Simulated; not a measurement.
# Simulated STM of Rh(511)

Wanted: filled- and empty-state images of Rh(511).

Program: an electronic-structure code. Level of theory: plane-wave DFT, PBEsol, built-in PAW, in the first sound run; inputs show where later runs differ. Results are calculated unless marked as measured.

## Step 1: The starting structure

The cell holds 11 atoms: 11 Rh. Its edges and angles: a = 2.687 Å, b = 7.109 Å, c = 24.313 Å, α = 90.0°, β = 90.0°, γ = 100.9°. Vacuum lies along c.

Structure file:

```cif
data_structure
_symmetry_space_group_name_H-M 'P 1'
_symmetry_Int_Tables_number 1
_cell_length_a 2.6870
_cell_length_b 7.1091
_cell_length_c 24.3131
_cell_angle_alpha 90.000
_cell_angle_beta 90.000
_cell_angle_gamma 100.893
_cell_volume 456.07
loop_
_atom_site_label
_atom_site_type_symbol
_atom_site_fract_x
_atom_site_fract_y
_atom_site_fract_z
_atom_site_occupancy
Rh1 Rh 0.55556 0.11111 0.34961 1
Rh2 Rh 0.74074 0.48148 0.37968 1
Rh3 Rh 0.92593 0.85185 0.40976 1
Rh4 Rh 0.11111 0.22222 0.43984 1
Rh5 Rh 0.29630 0.59259 0.46992 1
Rh6 Rh 0.48148 0.96296 0.50000 1
Rh7 Rh 0.66667 0.33333 0.53008 1
Rh8 Rh 0.85185 0.70370 0.56016 1
Rh9 Rh 0.03704 0.07407 0.59024 1
Rh10 Rh 0.22222 0.44444 0.62032 1
Rh11 Rh 0.40741 0.81481 0.65039 1
```

## Step 2: Relaxing the slab

The structure is relaxed first, because levels and dipoles at a surface follow the positions of the outer atoms.

Input file input.yaml:

```yaml
crystal:
  lattice:
    - [2.68700577, 0.0, 0.0]
    - [-1.34350288, 6.98104577, 0.0]
    - [0.0, 0.0, 24.3131034097]
  atoms:
    - { symbol: Rh, position: [0.55555556, 0.11111111, 0.3496057191] }
    - { symbol: Rh, position: [0.74074074, 0.48148148, 0.3796845752] }
    - { symbol: Rh, position: [0.92592593, 0.85185185, 0.4097634314] }
    - { symbol: Rh, position: [0.11111111, 0.22222222, 0.4398422876] }
    - { symbol: Rh, position: [0.2962963, 0.59259259, 0.4699211438] }
    - { symbol: Rh, position: [0.48148148, 0.96296296, 0.5] }
    - { symbol: Rh, position: [0.66666667, 0.33333333, 0.5300788562] }
    - { symbol: Rh, position: [0.85185185, 0.7037037, 0.5601577124] }
    - { symbol: Rh, position: [0.03703704, 0.07407407, 0.5902365686] }
    - { symbol: Rh, position: [0.22222222, 0.44444444, 0.6203154248] }
    - { symbol: Rh, position: [0.40740741, 0.81481481, 0.6503942809] }
kpoints:
  mp_grid: { grid: [10, 4, 1] }
hamiltonian:
  xc: pbesol
scf:
  occupations: { method: fermi_dirac, width: 0.1 }
  convergence: { dr2_threshold: 1.0e-08 }
efield:
  axis: 3
  dipole_correction: true
  ramp_position: 0.97
  ramp_width: 0.06
relax:
  f_tol: 0.015
  max_steps: 90
  constraints: [{ sites: [0, 1, 2] }]
output:
  write_potential: true
  write_density: true
  volumetric_format: npy
```

The run is started by

```console
$ dft run input.yaml --threads 4 --pin off --max-ram 6144MiB --backend cpu --events-out ev --progress --plain --runs-dir out
```

Numbers of over 12 decimals in the logs are rounded to 6 here.

What it wrote:

```text
Warning: crystal.symmetry: narrowed to the stabiliser of the k-point mesh — unitary ops 2 → 1; excluded 1 operation that carries a point of the 10×4×1 mesh (shift [0, 0, 0]) off the mesh (the run samples exactly the mesh kpoints.mp_grid names, as under crystal.symmetry.detect: false, and its converged state has the mesh's symmetry, not the crystal's; ε∞, the Born charges and the force constants of a linear response (`dielectric:` by the response, `phonons.method: dfpt`) are averaged over those of the crystal's operations that the state keeps within a tolerance, where `mesh_tensors`, `unaveraged_element` or `gamma_mean_max_change_ev_ang2` stands beside them; [rest of the remark cut]
Engine: dft, x86_64-unknown-linux-gnu
Pseudopotentials: kind: paw
Pseudopotential: Rh, paw, valence charge 17, recommended cutoff 420 eV (normal), Rh.paw
Functional definition: PBEsol
  exchange = pbesol_x
  correlation = pbesol_c
Crystal: 11 atoms, lattice volume = 456.068 Å³
Basis set: ecut = 420 eV, 8983 PW (Γ), exchange–correlation on 36×96×360 points (8 copies of the dense FFT grid, shifted against one another)
Bands: 113, of which v1, the nominal top of the filled ones, is band 94 counted from 1 (93 counted from 0)
Symmetry: 1 space group operations
k-points: 22 of 40 (time reversal used)
Non-local potential: Rh, projectors of the file, l = 0: 3, l = 1: 2, l = 2: 2, l = 3: 1
PAW form: soft (Blöchl's): semilocal exchange-correlation on the pseudo side does not see the compensation charge
PAW frozen core: Rh, regenerated for the run's functional, and the local potential with it (the file was generated under x = pbe(κ = 0.804, μ = 0.219515), c = pbe(β = 0.066725))
PAW one-centre angular grid: Rh, 590 points (default); XC on 64 Gauss nodes
Initial density: superposition of atomic densities (neutral atoms: chi_scale 0, normalization atom), corrected by the library's trained network
Initial wavefunctions: pseudopotential atomic-orbital guess
Functional: x = pbesol(κ = 0.804, μ = 0.123457), c = pbesol(β = 0.046)
SCF iter   1: F=—  HF=-69719.386789 eV  |F-HF|=—  |Δ(HF+E_count)|=         —  Δρ=9.57e-3  dr2=1.05e0  ethr=1.77e-3  p=0.000 e·Å  D=2.86e-13 V/Å  ΔV_dip=-0.00 eV  dr2_dipole=3.18e-8  V_vac-E_F(+/−)=4.65/4.65 eV  ⟨swp⟩=8.1  Hψ=11119  notcnv=0  defer=42
efield: sawtooth ramp at fractional position 0.9700 (set: `efield.ramp_position`, or a place that a band, a saddle search or an elastic batch's reference lends), width 0.0600; the density the first Hamiltonian is built on has a dipole p = 0.000 e·Å; the dipole correction subtracts the counter field D = 2.86e-13 V/Å, which shifts the + side's vacuum level by -0.00 eV against the − side's; the planar-averaged density in the ramp window peaks in size at 8.4e-6 e/Å³
preconditioner: auto → LDOS  [metal: Δε(μ)=0.007 eV  Ē_g=5.265 eV  σ=0.100 eV  W_gap=0.02  n_scr=74 (ndim 8)  ℏωp=17.3 eV  f_vac=0.600  D(μ)=18.77/eV (n_scr^D=150)  β→1.0]
SCF iter   2: F=—  HF=-69719.355769 eV  |F-HF|=—  |Δ(HF+E_count)|=   3.10e-2  Δρ=7.02e-3  dr2=1.83e-1  ethr=5.64e-4  p=-0.000 e·Å  D=-5.05e-6 V/Å  ΔV_dip=0.00 eV  dr2_dipole=2.95e-7  V_vac-E_F(+/−)=4.94/4.94 eV  ⟨swp⟩=2.2  Hψ=4289  notcnv=0  defer=65
SCF iter   3: F=—  HF=-69719.316554 eV  |F-HF|=—  |Δ(HF+E_count)|=   3.92e-2  Δρ=1.51e-3  dr2=1.70e-2  ethr=9.79e-5  p=-0.000 e·Å  D=-5.92e-6 V/Å  ΔV_dip=0.00 eV  dr2_dipole=6.33e-8  V_vac-E_F(+/−)=4.92/4.92 eV  ⟨swp⟩=3.1  Hψ=5642  notcnv=0  defer=65
SCF iter   4: F=—  HF=-69719.315902 eV  |F-HF|=—  |Δ(HF+E_count)|=   6.52e-4  Δρ=4.81e-4  dr2=4.12e-3  ethr=9.09e-6  p=-0.000 e·Å  D=-9.18e-6 V/Å  ΔV_dip=0.00 eV  dr2_dipole=2.88e-8  V_vac-E_F(+/−)=4.94/4.94 eV  ⟨swp⟩=2.0  Hψ=3594  notcnv=0  defer=66
SCF iter   5: F=—  HF=-69719.315789 eV  |F-HF|=—  |Δ(HF+E_count)|=   1.12e-4  Δρ=1.83e-4  dr2=2.63e-4  ethr=2.20e-6  p=-0.000 e·Å  D=-1.56e-6 V/Å  ΔV_dip=0.00 eV  dr2_dipole=3.10e-8  V_vac-E_F(+/−)=4.95/4.95 eV  ⟨swp⟩=1.8  Hψ=2914  notcnv=0  defer=66
SCF iter   6: F=—  HF=-69719.315936 eV  |F-HF|=—  |Δ(HF+E_count)|=   1.47e-4  Δρ=5.14e-5  dr2=2.26e-5  ethr=1.41e-7  p=-0.000 e·Å  D=-3.40e-6 V/Å  ΔV_dip=0.00 eV  dr2_dipole=2.29e-8  V_vac-E_F(+/−)=4.96/4.96 eV  ⟨swp⟩=2.2  Hψ=3607  notcnv=0  defer=66
SCF iter   7: F=—  HF=-69719.315930 eV  |F-HF|=—  |Δ(HF+E_count)|=   5.80e-6  Δρ=2.10e-5  dr2=2.75e-6  ethr=1.21e-8  p=0.000 e·Å  D=9.25e-7 V/Å  ΔV_dip=-0.00 eV  dr2_dipole=1.41e-9  V_vac-E_F(+/−)=4.96/4.96 eV  ⟨swp⟩=2.2  Hψ=3710  notcnv=0  defer=66
SCF iter   8: F=—  HF=-69719.316836 eV  |F-HF|=—  |Δ(HF+E_count)|=   9.05e-4  Δρ=8.35e-6  dr2=6.69e-7  ethr=1.47e-9  p=-0.000 e·Å  D=-6.16e-7 V/Å  ΔV_dip=0.00 eV  dr2_dipole=5.86e-10  V_vac-E_F(+/−)=4.96/4.96 eV  ⟨swp⟩=2.7  Hψ=4357  notcnv=0  defer=66
SCF iter   9: F=—  HF=-69719.316837 eV  |F-HF|=—  |Δ(HF+E_count)|=   1.10e-6  Δρ=3.20e-6  dr2=7.01e-8  ethr=3.58e-10  p=-0.000 e·Å  D=-9.84e-8 V/Å  ΔV_dip=0.00 eV  dr2_dipole=4.07e-16  V_vac-E_F(+/−)=4.96/4.96 eV  ⟨swp⟩=2.0  Hψ=3508  notcnv=0  defer=66
SCF iter  10: F=-69719.316837 eV  HF=-69719.316837 eV  |F-HF|=5.07e-8  |Δ(HF+E_count)|=   1.55e-7  Δρ=9.05e-7  dr2=5.70e-9  ethr=5.35e-12  p=-0.000 e·Å  D=-5.61e-8 V/Å  ΔV_dip=0.00 eV  dr2_dipole=5.93e-13  V_vac-E_F(+/−)=4.96/4.96 eV  ⟨swp⟩=10.2  Hψ=18525  notcnv=0
SCF 1 converged in 10 iterations: F = -69719.316837 eV  dr2 = 5.70e-9
  greatest PAW one-centre occupation: 1.000 electrons in one spin orbital (limit 2), on the Rh atom at site 4 (counted from 0), in its partial waves of l = 0
relax step   1: F+E_penalty+E_count = -69719.31683689 eV  Δ(F+E_penalty+E_count) = +0.000e0 eV  max|allowed force component| = 1.171e0 eV/Å  Δτ_max = 0.0000 Å  (10 SCF iters, accepted)
Initial density: handed on by an earlier stage of this run
Initial wavefunctions: those handed on with the density
SCF iter   1: F=—  HF=-69719.654144 eV  |F-HF|=—  |Δ(HF+E_count)|=         —  Δρ=1.67e-2  dr2=6.98e0  ethr=3.10e-3  p=0.000 e·Å  D=1.44e-7 V/Å  ΔV_dip=-0.00 eV  dr2_dipole=2.14e0  V_vac-E_F(+/−)=4.92/4.92 eV  ⟨swp⟩=4.2  Hψ=5378  notcnv=0  defer=64
efield: sawtooth ramp at fractional position 0.9700 (set: `efield.ramp_position`, or a place that a band, a saddle search or an elastic batch's reference lends), width 0.0600; the density the first Hamiltonian is built on has a dipole p = 0.000 e·Å; the dipole correction subtracts the counter field D = 1.44e-7 V/Å, which shifts the + side's vacuum level by -0.00 eV against the − side's; the planar-averaged density in the ramp window peaks in size at 2.2e-6 e/Å³
[...]
SCF 3 converged in 10 iterations: F = -69719.550438 eV  dr2 = 6.62e-9
relax step   3: F+E_penalty+E_count = -69719.55043809 eV  Δ(F+E_penalty+E_count) = -2.871e-2 eV  max|allowed force component| = 7.325e-2 eV/Å  Δτ_max = 0.0845 Å  (10 SCF iters, accepted)
[...]
relax step   4: F+E_penalty+E_count = -69719.54198774 eV  Δ(F+E_penalty+E_count) = +8.450e-3 eV  max|allowed force component| = 1.699e-1 eV/Å  Δτ_max = 0.0550 Å  (9 SCF iters, rejected (line search))
SCF iter   1: F=—  HF=-69719.560449 eV  |F-HF|=—  |Δ(HF+E_count)|=         —  Δρ=3.85e-3  dr2=1.43e-1  ethr=6.65e-4  p=-0.010 e·Å  D=-4.05e-3 V/Å  ΔV_dip=0.10 eV  dr2_dipole=4.07e-2  V_vac-E_F(+/−)=5.04/4.95 eV  ⟨swp⟩=4.0  Hψ=4788  notcnv=0  defer=64
efield: sawtooth ramp at fractional position 0.9700 (set: `efield.ramp_position`, or a place that a band, a saddle search or an elastic batch's reference lends), width 0.0600; the density the first Hamiltonian is built on has a dipole p = -0.010 e·Å; the dipole correction subtracts the counter field D = -4.05e-3 V/Å, which shifts the + side's vacuum level by +0.10 eV against the − side's; the planar-averaged density in the ramp window peaks in size at 1.8e-6 e/Å³
preconditioner: auto → LDOS  [metal: Δε(μ)=0.014 eV  Ē_g=5.471 eV  σ=0.100 eV  W_gap=0.04  n_scr=74 (ndim 8)  ℏωp=17.3 eV  f_vac=0.609  D(μ)=18.19/eV (n_scr^D=124)  β→1.0]
SCF iter   2: F=—  HF=-69719.554822 eV  |F-HF|=—  |Δ(HF+E_count)|=   5.63e-3  Δρ=1.95e-3  dr2=1.46e-2  ethr=7.66e-5  p=-0.009 e·Å  D=-3.51e-3 V/Å  ΔV_dip=0.09 eV  dr2_dipole=1.14e-3  V_vac-E_F(+/−)=5.04/4.95 eV  ⟨swp⟩=2.1  Hψ=3971  notcnv=0  defer=64
SCF iter   3: F=—  HF=-69719.552615 eV  |F-HF|=—  |Δ(HF+E_count)|=   2.21e-3  Δρ=1.08e-3  dr2=5.04e-3  ethr=7.79e-6  p=-0.007 e·Å  D=-2.96e-3 V/Å  ΔV_dip=0.07 eV  dr2_dipole=4.19e-4  V_vac-E_F(+/−)=5.02/4.95 eV  ⟨swp⟩=3.0  Hψ=5022  notcnv=0  defer=64
SCF iter   4: F=—  HF=-69719.551452 eV  |F-HF|=—  |Δ(HF+E_count)|=   1.16e-3  Δρ=1.84e-4  dr2=1.47e-4  ethr=2.69e-6  p=-0.008 e·Å  D=-3.22e-3 V/Å  ΔV_dip=0.08 eV  dr2_dipole=2.46e-7  V_vac-E_F(+/−)=5.03/4.95 eV  ⟨swp⟩=2.4  Hψ=4191  notcnv=0  defer=64
SCF iter   5: F=—  HF=-69719.551444 eV  |F-HF|=—  |Δ(HF+E_count)|=   8.09e-6  Δρ=5.97e-5  dr2=2.39e-5  ethr=7.87e-8  p=-0.008 e·Å  D=-3.25e-3 V/Å  ΔV_dip=0.08 eV  dr2_dipole=9.39e-8  V_vac-E_F(+/−)=5.03/4.95 eV  ⟨swp⟩=2.7  Hψ=4665  notcnv=0  defer=64
SCF iter   6: F=—  HF=-69719.551456 eV  |F-HF|=—  |Δ(HF+E_count)|=   1.17e-5  Δρ=2.07e-5  dr2=3.49e-6  ethr=1.28e-8  p=-0.008 e·Å  D=-3.25e-3 V/Å  ΔV_dip=0.08 eV  dr2_dipole=7.75e-10  V_vac-E_F(+/−)=5.03/4.95 eV  ⟨swp⟩=2.3  Hψ=3852  notcnv=0  defer=64
SCF iter   7: F=—  HF=-69719.552361 eV  |F-HF|=—  |Δ(HF+E_count)|=   9.05e-4  Δρ=6.47e-6  dr2=2.24e-7  ethr=1.87e-9  p=-0.008 e·Å  D=-3.25e-3 V/Å  ΔV_dip=0.08 eV  dr2_dipole=2.24e-9  V_vac-E_F(+/−)=5.03/4.95 eV  ⟨swp⟩=2.2  Hψ=3569  notcnv=0  defer=64
SCF iter   8: F=—  HF=-69719.552361 eV  |F-HF|=—  |Δ(HF+E_count)|=   5.47e-7  Δρ=2.28e-6  dr2=3.23e-8  ethr=1.20e-10  p=-0.008 e·Å  D=-3.26e-3 V/Å  ΔV_dip=0.08 eV  dr2_dipole=7.44e-10  V_vac-E_F(+/−)=5.03/4.95 eV  ⟨swp⟩=2.4  Hψ=4005  notcnv=0  defer=64
SCF iter   9: F=-69719.552361 eV  HF=-69719.552361 eV  |F-HF|=4.60e-8  |Δ(HF+E_count)|=   1.79e-7  Δρ=6.94e-7  dr2=3.98e-9  ethr=5.35e-12  p=-0.008 e·Å  D=-3.26e-3 V/Å  ΔV_dip=0.08 eV  dr2_dipole=1.81e-10  V_vac-E_F(+/−)=5.03/4.95 eV  ⟨swp⟩=9.8  Hψ=17399  notcnv=0
SCF 5 converged in 9 iterations: F = -69719.552361 eV  dr2 = 3.98e-9
relax step   5: F+E_penalty+E_count = -69719.55236128 eV  Δ(F+E_penalty+E_count) = -1.923e-3 eV  max|allowed force component| = 8.676e-3 eV/Å  Δτ_max = 0.0176 Å  (9 SCF iters, accepted)
NSCF: frozen V_eff on 22 k-points
the band table was solved once a step of the walk had ended and its energy, with any forces and stress, was formed, with the checks that follow a solve (13276 applications of the Hamiltonian). They found nothing against the state; the energy, forces and stress were not computed again (output.eigenvalues in the input reference)
WARN: The input density's exchange-correlation potential varies sharply where the density is thin. Do not read a vacuum level from v_tot or v_xc, or from such a field of the output density. On a cell that repeats whose density bears no net charge and no dipole along the vacuum's axis use v_es (v_loc + v_h of the components); under efield.dipole_correction with no amplitude use v_es + v_field, which holds any external [...]
SCF converged after 9 iterations
Free energy (F): -69719.552361 eV
Harris-Foulkes:  -69719.552361 eV  (|F-HF|=4.60e-8)
Internal energy: -69718.952698 eV  (E = F + TS)
E sigma→0 (E₀):  -69719.252530 eV
Entropy (-TS):   -0.599664 eV (-54.515 meV/atom)
Fermi energy:    4.040043 eV
Dipole field:    D = -0.003269 V/Å  (p = -0.008240 e·Å, saw-weighted, corrected)
Work function:   Φ+ = 5.0322 eV   Φ− = 4.9527 eV
Levels:          The Fermi level and band energies are counted from a zero that moves with the ramp; work functions are not
--- Per-component energies (eV) ---
  E_band       = -4319.252015
  E_kinetic    = 6299.196110
  E_local      = -331142.430576  (includes V_loc(G=0)·N_el)
  E_nonlocal   = 3932.692837
  E_hartree    = 161315.516628
  E_xc         = -2416.804900
  E_vxc        = -3044.222434  (∫ρ·V_xc dr)
  E_paw        = -38766.855467  (= ΣΔE_a)
  E_vpaw       = -2995.486557  (= ΣTr[D̂ρ^β])
  E_aug_tail   = 0.008955  (compensation charges beyond the density's cutoff)
  E_efield     = 0.000013  (sawtooth field / dipole correction)
  E_vefield    = -0.054078  (∫n·V_field dr)
  E_ewald      = 131056.685505
  E_core_change = 3.038197  (= ΣΔE_core)
  E_smearing   = -0.599664  (= −TS)
  E_closure    = 0.000000  (closes the sum)
  Σ components = -69719.552361   (vs F -69719.552361, Δ=0.00e0)
--- Forces (eV/Å), atoms counted from 1 ---
  atom   1  Rh     0.00205656    -0.06682484     0.66245921
  atom   2  Rh    -0.00036660    -0.11176733     0.04805742
  atom   3  Rh    -0.00212226     0.18522916    -0.72353670
  atom   4  Rh     0.00032309    -0.00247036    -0.00084776
  atom   5  Rh     0.00046091    -0.00715034    -0.00109931
  atom   6  Rh     0.00009755     0.00380828     0.00138706
  atom   7  Rh    -0.00002456     0.00452357     0.00187037
  atom   8  Rh    -0.00004809    -0.00696860     0.00314325
  atom   9  Rh     0.00004700    -0.00526849     0.00867647
  atom  10  Rh    -0.00028019    -0.00167494    -0.00098325
  atom  11  Rh    -0.00014410     0.00859424     0.00084113
  max |Σ_I F_I| component: 3.21e-5 eV/Å
--- Band table (eV; the first three rows and the last of 22) ---
  k-point 0: bands = [... 90 lower, 3.5328, 3.6523, 3.6593, 3.7110, 3.7998, 3.9454, 4.2353, 4.3219, ... 15 higher]
  k-point 1: bands = [... 90 lower, 3.4743, 3.7565, 3.8090, 3.8096, 4.0721, 4.0752, 4.1113, 4.2198, ... 15 higher]
  k-point 2: bands = [... 90 lower, 3.3328, 3.6886, 3.8747, 3.9804, 4.0238, 4.0443, 4.1220, 4.2558, ... 15 higher]
  k-point 21: bands = [... 90 lower, 4.2895, 4.3809, 4.4907, 4.5659, 4.6494, 4.7750, 4.8582, 5.0740, ... 15 higher]
--- Relaxed structure (5 steps of the walk, 4 accepted, 0 SCFs on fresh bases) ---
  F+E_penalty+E_count = -69719.55236128 eV   max|allowed force component| = 8.676e-3 eV/Å
  atoms:
    - { symbol: Rh, position: [0.555556, 0.11111111, 0.3496057191] }
    - { symbol: Rh, position: [0.74074074, 0.48148148, 0.3796845752] }
    - { symbol: Rh, position: [0.925926, 0.85185185, 0.4097634314] }
    - { symbol: Rh, position: [0.112815, 0.225072, 0.436056] }
    - { symbol: Rh, position: [0.298366, 0.596617, 0.466217] }
    - { symbol: Rh, position: [0.483152, 0.965893, 0.497586] }
    - { symbol: Rh, position: [0.665020, 0.328918, 0.526122] }
    - { symbol: Rh, position: [0.850911, 0.701200, 0.555058] }
    - { symbol: Rh, position: [0.039729, 0.078579, 0.587782] }
    - { symbol: Rh, position: [0.224785, 0.448315, 0.612239] }
    - { symbol: Rh, position: [0.408144, 0.815381, 0.639845] }
```

It took 72 s on 4 threads of Intel Xeon 6975P-C (Granite Rapids), shared host; peak memory 1.7 GiB; 4.7 min of CPU time.

Relaxation path:

| step | energy less that of the first step (eV) | largest force component (eV/Å) |
| --- | --- | --- |
| 1 | 0.0000 | 1.1712 |
| 2 | -0.2049 | 0.3600 |
| 3 | -0.2336 | 0.0732 |
| 4 | -0.2252 | 0.1699 |
| 5 | -0.2355 | 0.0087 |

Relaxation step 4 was tried and not accepted.

The atoms that moved most (Å):

| atom | dx | dy | dz | length |
| --- | --- | --- | --- | --- |
| Rh11 | 0.001 | 0.004 | -0.256 | 0.257 |
| Rh10 | 0.002 | 0.027 | -0.196 | 0.198 |
| Rh8 | 0.001 | -0.017 | -0.124 | 0.125 |
| Rh7 | 0.002 | -0.031 | -0.096 | 0.101 |
| Rh5 | 0.000 | 0.028 | -0.090 | 0.094 |
| Rh4 | 0.001 | 0.020 | -0.092 | 0.094 |
| Rh9 | 0.001 | 0.031 | -0.060 | 0.067 |
| Rh6 | 0.001 | 0.020 | -0.059 | 0.062 |

This step gave:

| Quantity | Value |
| --- | --- |
| energy at zero smearing | -69719.2525 eV |
| work function, upper face | 5.032 eV |
| work function, lower face | 4.953 eV |
| dipole along the normal | -0.008240 e·Å |
| step between the vacuum levels | 0.07949 eV |

The relaxation took 5 steps and lowered the energy by 0.24 eV; the largest force on the free atoms ends at 0.0087 eV/Å.

The work function of the upper face is 5.03 eV.

(Part 1 of 3 ends here.)

[Logs are printed without paths, hosts, clocks, repeated set-up lines and the standing remarks that a program may print on its own settings, such as how far it seeks lower states.]

[Hosts, paths, dates, database ids (printed as entryN), source tags and the programs' standing remarks are cut or masked in the printed files.]
